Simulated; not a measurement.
# Minibands of GaAs/InP superlattices, part 2 of 3

How do the layer thicknesses change the gap of GaAs/InP? The crystals are GaAs zinc blende(001) and InP zinc blende(001), on a common net of side 4.066 Å (+0.0 % and -3.5 % against typed lattice constants near PBE's). Layer spacings come from each crystal relaxed along the normal on that net, and the joins take bond lengths estimated from both crystals. The stacks are then relaxed. The first steps treat the bulk crystals alone. r2SCAN has lattice constants of its own, so the true strain differs.

r2SCAN DFT, plane waves, PAW files (the session's first sound run).

So far, gap on the k-mesh (eV): step 3 (the bulk crystal and its band edges, strain 0, crystal GaAs zinc blende(001)) 0.724; step 5 (band edges, strain -0.0352, crystal InP zinc blende(001)) 1.07.

### Step 8. Minibands and complex bands along the stacking, atomic layers of each crystal 4×8, k-mesh 6×6×2

This step: r2SCAN DFT, plane waves, PAW files; complex bands by layer matching along the plane's normal.

The whole cell is now the period, so open channels are minibands and Im kz is the decay through the stack.

Contents of input.yaml:

```yaml
crystal:
  lattice:
    - [4.066, 0.0, 0.0]
    - [0.0, 4.066, 0.0]
    - [0.0, 0.0, 17.698186062]
  atoms:
    - { symbol: As, position: [0.5, 0.0, -0.0034921507] }
    - { symbol: Ga, position: [0.5, 0.5, 0.0745352445] }
    - { symbol: As, position: [0.0, 0.5, 0.1533150204] }
    - { symbol: Ga, position: [0.0, 0.0, 0.2321001838] }
    - { symbol: P, position: [0.5, 0.0, 0.3047242559] }
    - { symbol: In, position: [0.5, 0.5, 0.3910095778] }
    - { symbol: P, position: [0.0, 0.5, 0.4765495669] }
    - { symbol: In, position: [0.0, 0.0, 0.5621159562] }
    - { symbol: P, position: [0.5, 0.0, 0.6477459362] }
    - { symbol: In, position: [0.5, 0.5, 0.7333195234] }
    - { symbol: P, position: [0.0, 0.5, 0.8190379181] }
    - { symbol: In, position: [0.0, 0.0, 0.9045892961] }
kpoints:
  mp_grid: { grid: [6, 6, 2] }
scf:
  occupations: { method: fixed }
  max_iter: 120
hamiltonian:
  xc: r2scan
output:
  eigenvalues: true
  transmission:
    leads: [[0, 0]]
    kpoints: [[0.0, 0.0], [0.5, 0.0]]
    e_range: [-1.5, 2.38]
    de: 0.06
```

Command:

```
$ dft run input.yaml --threads 4 --pin off --max-ram 10240MiB --backend cpu --events-out ev --progress --plain --runs-dir out
```

Wall time 56 s (4 threads of Arm Neoverse V2, shared host); peak memory 1.7 GiB; 3.6 min of CPU time.

This step gave:

```
decay constant at the filling level, zone centre          : 0.07293 Å⁻¹
decay constant at the filling level, slowest listed point : 0.0729 Å⁻¹
```

Lower lead, k parallel (0, 0); values up to 1.018 1/Å, a degenerate pair printed once or twice; energies at which all values exceed this have no row. Table of Im kz of the slowest decaying states by energy, zero at the highest filled level on the SCF mesh:

```
energy (eV)  decay 1 (Å⁻¹)  decay 2 (Å⁻¹)  decay 3 (Å⁻¹)  decay 4 (Å⁻¹)
      -1.50          0.933              -              -              -
      -1.32          0.908              -              -              -
      -1.20         0.0129          0.891              -              -
      -1.02         0.0198         0.0485          0.864              -
      -0.90         0.0424          0.846              -              -
      -0.72          0.819              -              -              -
      -0.60          0.800              -              -              -
      -0.42         0.0257         0.0597          0.772              -
      -0.30         0.0193         0.0712          0.752              -
      -0.12         0.0490          0.722              -              -
       0.00        0.00349         0.0622         0.0950          0.701
       0.06         0.0666         0.0863          0.122          0.690
       0.18         0.0721          0.142          0.160          0.669
       0.36         0.0739          0.189          0.199          0.635
       0.48         0.0711          0.211          0.219          0.611
       0.66         0.0592          0.237          0.242          0.574
       0.78         0.0430          0.250          0.254          0.547
       0.96          0.266          0.269          0.504              -
       1.14          0.278          0.281          0.457              -
       1.26          0.284          0.286          0.421              -
       1.44          0.290          0.293          0.358              -
       1.56         0.0315          0.294          0.296          0.302
       1.74          0.193          0.229          0.296          0.298
       1.86         0.0417          0.244          0.297          0.299
       2.04          0.126          0.218          0.296          0.298
       2.16         0.0679          0.188          0.294          0.296
       2.34          0.100          0.118          0.290          0.292
```

Lower lead, k parallel (0, 0). Re kz of states that move upwards against energy, zero at the highest filled level on the SCF mesh:

```
energy (eV)  channel 1 (Å⁻¹)  channel 2 (Å⁻¹)  channel 3 (Å⁻¹)
      -1.50           -0.145           -0.143            0.139
      -1.38           -0.109           -0.102            0.157
      -1.32          -0.0910          -0.0820            0.167
      -1.20          -0.0556          -0.0356                -
      -1.08           -0.167          -0.0145                -
      -0.96           -0.146                -                -
      -0.90           -0.137          0.00749                -
      -0.78           -0.119           0.0366           0.0529
      -0.66           -0.100           0.0883           0.0901
      -0.54          -0.0803            0.130            0.150
      -0.48          -0.0695            0.156                -
      -0.36          -0.0441                -                -
      -0.24           -0.139                -                -
      -0.18           -0.104                -                -
      -0.06          -0.0947                -                -
       0.00                -                -                -
       0.06                -                -                -
       0.18                -                -                -
       0.24                -                -                -
       0.36                -                -                -
       0.48                -                -                -
       0.60                -                -                -
       0.66                -                -                -
       0.78                -                -                -
       0.90           0.0185                -                -
       1.02           0.0557                -                -
       1.08           0.0687                -                -
       1.20           0.0923                -                -
       1.32            0.115                -                -
       1.38            0.128                -                -
       1.50            0.166                -                -
       1.62                -                -                -
       1.74            0.146                -                -
       1.80                -                -                -
       1.92                -                -                -
       2.04           -0.155                -                -
       2.16           -0.130                -                -
       2.22                -                -                -
       2.34          -0.0979                -                -
```

Lower lead, k parallel (0.5, 0); values up to 1.018 1/Å, a degenerate pair printed once or twice; energies at which all values exceed this have no row. Im kz of the slowest decaying states against energy, zero at the highest filled level on the SCF mesh:

```
energy (eV)  decay 1 (Å⁻¹)  decay 2 (Å⁻¹)  decay 3 (Å⁻¹)  decay 4 (Å⁻¹)
    -1.5000          0.570          0.575              -              -
    -1.2600         0.0212         0.0251          0.320          0.394
    -1.0200          0.103          0.104          0.317          0.352
    -0.7800          0.137          0.137          0.528          0.534
    -0.4800          0.161          0.162          0.608          0.611
    -0.2400          0.172          0.172          0.639          0.642
     0.0000          0.177          0.177          0.658          0.660
     0.2400          0.176          0.177          0.668          0.670
     0.4800          0.170          0.171          0.672          0.674
     0.7200          0.159          0.160          0.672          0.674
     1.0200          0.133          0.134          0.667          0.669
     1.2600         0.0965         0.0980          0.660          0.661
     1.5000          0.650          0.652          0.776          0.780
     1.7400          0.638          0.640          0.739          0.743
     1.9800         0.0250         0.0300          0.624          0.625
     2.2200          0.607          0.609          0.660          0.665
```

At the listed wavevectors the last open channel is at -0.06 eV and the next at +0.90 eV on the grid. At +0.42 eV, the grid energy nearest the filling level (the middle of the gap on the SCF mesh), the slowest state at the listed wavevectors decays with κ = 0.0729 Å⁻¹, its amplitude falling by e over 14 Å.

### Step 9. Relaxation, stack GaAs 2 / InP 2, atomic layers of each crystal 2×2

This step: r2SCAN DFT, plane waves, PAW files.

System of this step: GaAs (2) / InP (2). The cell holds 4 atoms: 1 As, 1 Ga, 1 P and 1 In. Its edges and angles: a = 4.066 Å, b = 4.066 Å, c = 5.796 Å, α = 90.0°, β = 90.0°, γ = 90.0°. Regions: 0: GaAs, 2 atoms (1 As and 1 Ga); 1: InP, 2 atoms (1 P and 1 In). The structure's axis is c.

Contents of input.yaml:

```yaml
crystal:
  lattice:
    - [4.066, 0.0, 0.0]
    - [0.0, 4.066, 0.0]
    - [0.0, 0.0, 5.7964030338]
  atoms:
    - { symbol: As, position: [0.5, 0.0, 0.0] }
    - { symbol: Ga, position: [0.5, 0.5, 0.2410686675] }
    - { symbol: P, position: [0.0, 0.5, 0.4416629761] }
    - { symbol: In, position: [0.0, 0.0, 0.7035242449] }
kpoints:
  mp_grid: { grid: [6, 6, 4] }
scf:
  occupations: { method: fixed }
  max_iter: 120
hamiltonian:
  xc: r2scan
output:
  eigenvalues: false
  forces: true
relax:
  f_tol: 0.02
  max_steps: 40
```

Run time: 24 s. Hardware: 4 threads; peak memory 0.58 GiB.

The steps of the relaxation:

```
step  energy less that of the first step (eV)  largest force component (eV/Å)
   1                                   0.0000                          0.9531
   2                                  -0.0437                          0.9347
   3                                  -0.0837                          0.1465
   4                                  -0.0851                          0.0642
   5                                  -0.0854                          0.0097
```

The run keeps the 4 symmetry operations that it works with, so distortions that break them were not tested.

The atoms that moved most (Å):

```
atom     dx     dy      dz  length
 Ga2  0.000  0.000  -0.067   0.067
 In4  0.000  0.000   0.056   0.056
  P3  0.000  0.000   0.055   0.055
 As1  0.000  0.000  -0.044   0.044
```

Final coordinates:

```xyz
4
Lattice="4.0660 0.0000 0.0000 0.0000 4.0660 0.0000 0.0000 0.0000 5.7964" Properties=species:S:1:pos:R:3 pbc="T T T"
As    2.0330    0.0000   -0.0442
Ga    2.0330    2.0330    1.3305
P     0.0000    2.0330    2.6147
In    0.0000    0.0000    4.1344
```

Numbers from this step:

| Property | Result |
| --- | --- |
| free energy | -15027.4350 eV |
| Fermi energy | 7.436 eV |

The largest force component on a free atom ends at 0.0097 eV/Å.

### Step 10. Band edges of the superlattice, atomic layers of each crystal 2×2, k-mesh 6×6×4

Another period, with its own band edges.

Contents of input.yaml:

```yaml
crystal:
  lattice:
    - [4.066, 0.0, 0.0]
    - [0.0, 4.066, 0.0]
    - [0.0, 0.0, 5.7964030338]
  atoms:
    - { symbol: As, position: [0.5, 0.0, -0.0076223395] }
    - { symbol: Ga, position: [0.5, 0.5, 0.229531507] }
    - { symbol: P, position: [0.0, 0.5, 0.4510827081] }
    - { symbol: In, position: [0.0, 0.0, 0.7132640129] }
kpoints:
  mp_grid: { grid: [6, 6, 4] }
  band_path: { path: [VBM, CBM], npoints: 24 }
scf:
  occupations: { method: fixed }
  max_iter: 120
hamiltonian:
  xc: r2scan
output:
  eigenvalues: true
  write_potential: true
  write_density: true
  volumetric_format: npy
```

It took 23 s on 4 threads; peak memory 0.56 GiB.

This step gave:

```
gap on the k-mesh : 0.8033 eV
gap on path       : 0.8033 eV, by band count; negative where bands overlap
```

Levels at VBM (eV): -6.54, -2.82, -2.71, -0.26, -0.10, 0.00, 0.80, 1.85, 2.16, 4.11, 4.17.

The searched edges give 0.803 eV, as on the mesh.

Between step 7 and this run (4 atoms and atomic layers of each crystal 2×2) the value for the gap on the k-mesh moves from 0.883 eV to 0.803 eV.

### Step 11. Minibands and complex bands along the stacking, atomic layers of each crystal 2×2, k-mesh 6×6×4

This step: r2SCAN DFT, plane waves, PAW files; complex bands by layer matching along the plane's normal.

input.yaml, the sections that differ from step 10:

```yaml
kpoints:
  mp_grid: { grid: [6, 6, 4] }
output:
  eigenvalues: true
  transmission:
    leads: [[0, 0]]
    kpoints: [[0.0, 0.0], [0.5, 0.0]]
    e_range: [-1.5, 2.3]
    de: 0.05
# crystal, scf, hamiltonian: as in step 10
```

Elapsed: 16 s, on 4 threads; peak memory 0.85 GiB; 60 s of CPU time.

This step gave:

| Property | Result |
| --- | --- |
| decay constant at the filling level, zone centre | 0.06898 Å⁻¹ |
| decay constant at the filling level, slowest listed point | 0.069 Å⁻¹ |

Lower lead, k parallel (0, 0); values up to 1.5 1/Å, a degenerate pair printed once or twice; energies at which all values exceed this have no row. Im kz of the slowest decaying states against energy, zero at the highest filled level on the SCF mesh:

```
energy (eV)  decay 1 (Å⁻¹)  decay 2 (Å⁻¹)  decay 3 (Å⁻¹)  decay 4 (Å⁻¹)
      -1.50         0.0481          0.149          0.895              -
      -1.35          0.122          0.874           1.50           1.50
      -1.20         0.0695          0.852           1.49           1.49
      -1.05          0.831           1.48           1.48              -
      -0.90          0.808           1.47           1.47              -
      -0.75          0.785           1.46           1.46              -
      -0.60          0.762           1.45           1.45              -
      -0.45          0.738           1.44           1.44              -
      -0.30          0.713           1.43           1.43              -
      -0.15         0.0419          0.688           1.42              -
       0.00         0.0032         0.0600         0.0987          0.661
       0.15         0.0685          0.121          0.152          0.634
       0.30         0.0707          0.166          0.187          0.605
       0.50         0.0645          0.206          0.220          0.565
       0.65         0.0505          0.228          0.239          0.532
       0.80        0.00795          0.245          0.254          0.498
       0.95          0.258          0.266          0.460           1.34
       1.10          0.269          0.276          0.419           1.33
       1.25          0.277          0.284          0.374           1.32
       1.40          0.283          0.289          0.321           1.31
       1.55          0.256          0.287          0.293           1.30
       1.70          0.165          0.290          0.296           1.29
       1.85         0.0317          0.291          0.296           1.28
       2.00         0.0911          0.290          0.296           1.27
       2.15         0.0218         0.0901          0.288          0.294
       2.30         0.0990          0.285          0.291           1.24
```

Lower lead, k parallel (0, 0). Table of Re kz of states that move upwards by energy, zero at the highest filled level on the SCF mesh:

```
energy (eV)  channel 1 (Å⁻¹)  channel 2 (Å⁻¹)  channel 3 (Å⁻¹)
      -1.50           -0.220                -                -
      -1.35           -0.476           -0.200                -
      -1.25           -0.440           -0.186                -
      -1.10           -0.484           -0.393           -0.165
      -1.00           -0.429           -0.364           -0.151
      -0.85           -0.371           -0.321           -0.129
      -0.70           -0.321           -0.278           -0.107
      -0.60           -0.289           -0.249          -0.0910
      -0.45           -0.241           -0.202          -0.0647
      -0.30           -0.190           -0.149          -0.0290
      -0.20           -0.151           -0.103                -
      -0.05          -0.0731                -                -
       0.00                -                -                -
       0.05                -                -                -
       0.20                -                -                -
       0.35                -                -                -
       0.45                -                -                -
       0.60                -                -                -
       0.75                -                -                -
       0.85           0.0313                -                -
       1.00           0.0691                -                -
       1.10           0.0891                -                -
       1.25            0.117                -                -
       1.40            0.146                -                -
       1.50            0.167                -                -
       1.65            0.206                -                -
       1.80            0.300                -                -
       1.90            0.200            0.386                -
       2.05            0.251                -                -
       2.15            0.280                -                -
       2.30            0.106            0.330                -
```

Lower lead, k parallel (0.5, 0); values up to 1.5 1/Å, a degenerate pair printed once or twice; energies at which all values exceed this have no row. Table of Im kz of the slowest decaying states by energy, zero at the highest filled level on the SCF mesh:

```
energy (eV)  decay 1 (Å⁻¹)  decay 2 (Å⁻¹)  decay 3 (Å⁻¹)  decay 4 (Å⁻¹)
      -1.50          0.467          0.521           1.06           1.23
      -1.35          0.411           1.05           1.21              -
      -1.20         0.0229         0.0242          0.113          0.417
      -1.05         0.0819         0.0842          0.270          0.530
      -0.90          0.109          0.114          0.420          0.588
      -0.75          0.128          0.134          0.489          0.625
      -0.60          0.141          0.149          0.532          0.651
      -0.45          0.150          0.161          0.562          0.668
      -0.30          0.156          0.170          0.583          0.681
      -0.15          0.160          0.176          0.598          0.690
       0.00          0.160          0.181          0.610          0.696
       0.15          0.159          0.183          0.618          0.699
       0.30          0.155          0.184          0.624          0.701
       0.50          0.144          0.182          0.628          0.700
       0.65          0.133          0.178          0.629          0.698
       0.80          0.116          0.172          0.629          0.695
       0.95         0.0916          0.164          0.628          0.690
       1.10         0.0490          0.153          0.625          0.685
       1.25          0.139          0.622          0.678          0.721
       1.40          0.120          0.617          0.671          0.699
       1.55         0.0940          0.611          0.663          0.676
       1.70         0.0488          0.605          0.653          0.654
       1.85          0.597          0.628          0.644          0.760
       2.00          0.589          0.603          0.633          0.736
       2.15          0.576          0.580          0.622          0.711
       2.30          0.547          0.571          0.609          0.686
```

At the listed wavevectors the last open channel is at -0.05 eV and the next at +0.85 eV on the grid. At +0.40 eV, the grid energy nearest the filling level (the middle of the gap on the SCF mesh), the slowest state at the listed wavevectors decays with κ = 0.069 Å⁻¹, its amplitude falling by e over 14 Å.

(Continued in part 3 of 3.)

[Logs are printed without paths, hosts, clocks, repeated set-up lines and the standing remarks that a program may print on its own settings, such as how far it seeks lower states.]

[Hosts, paths, dates, database ids (printed as entryN), source tags and the programs' standing remarks are cut or masked in the printed files.]
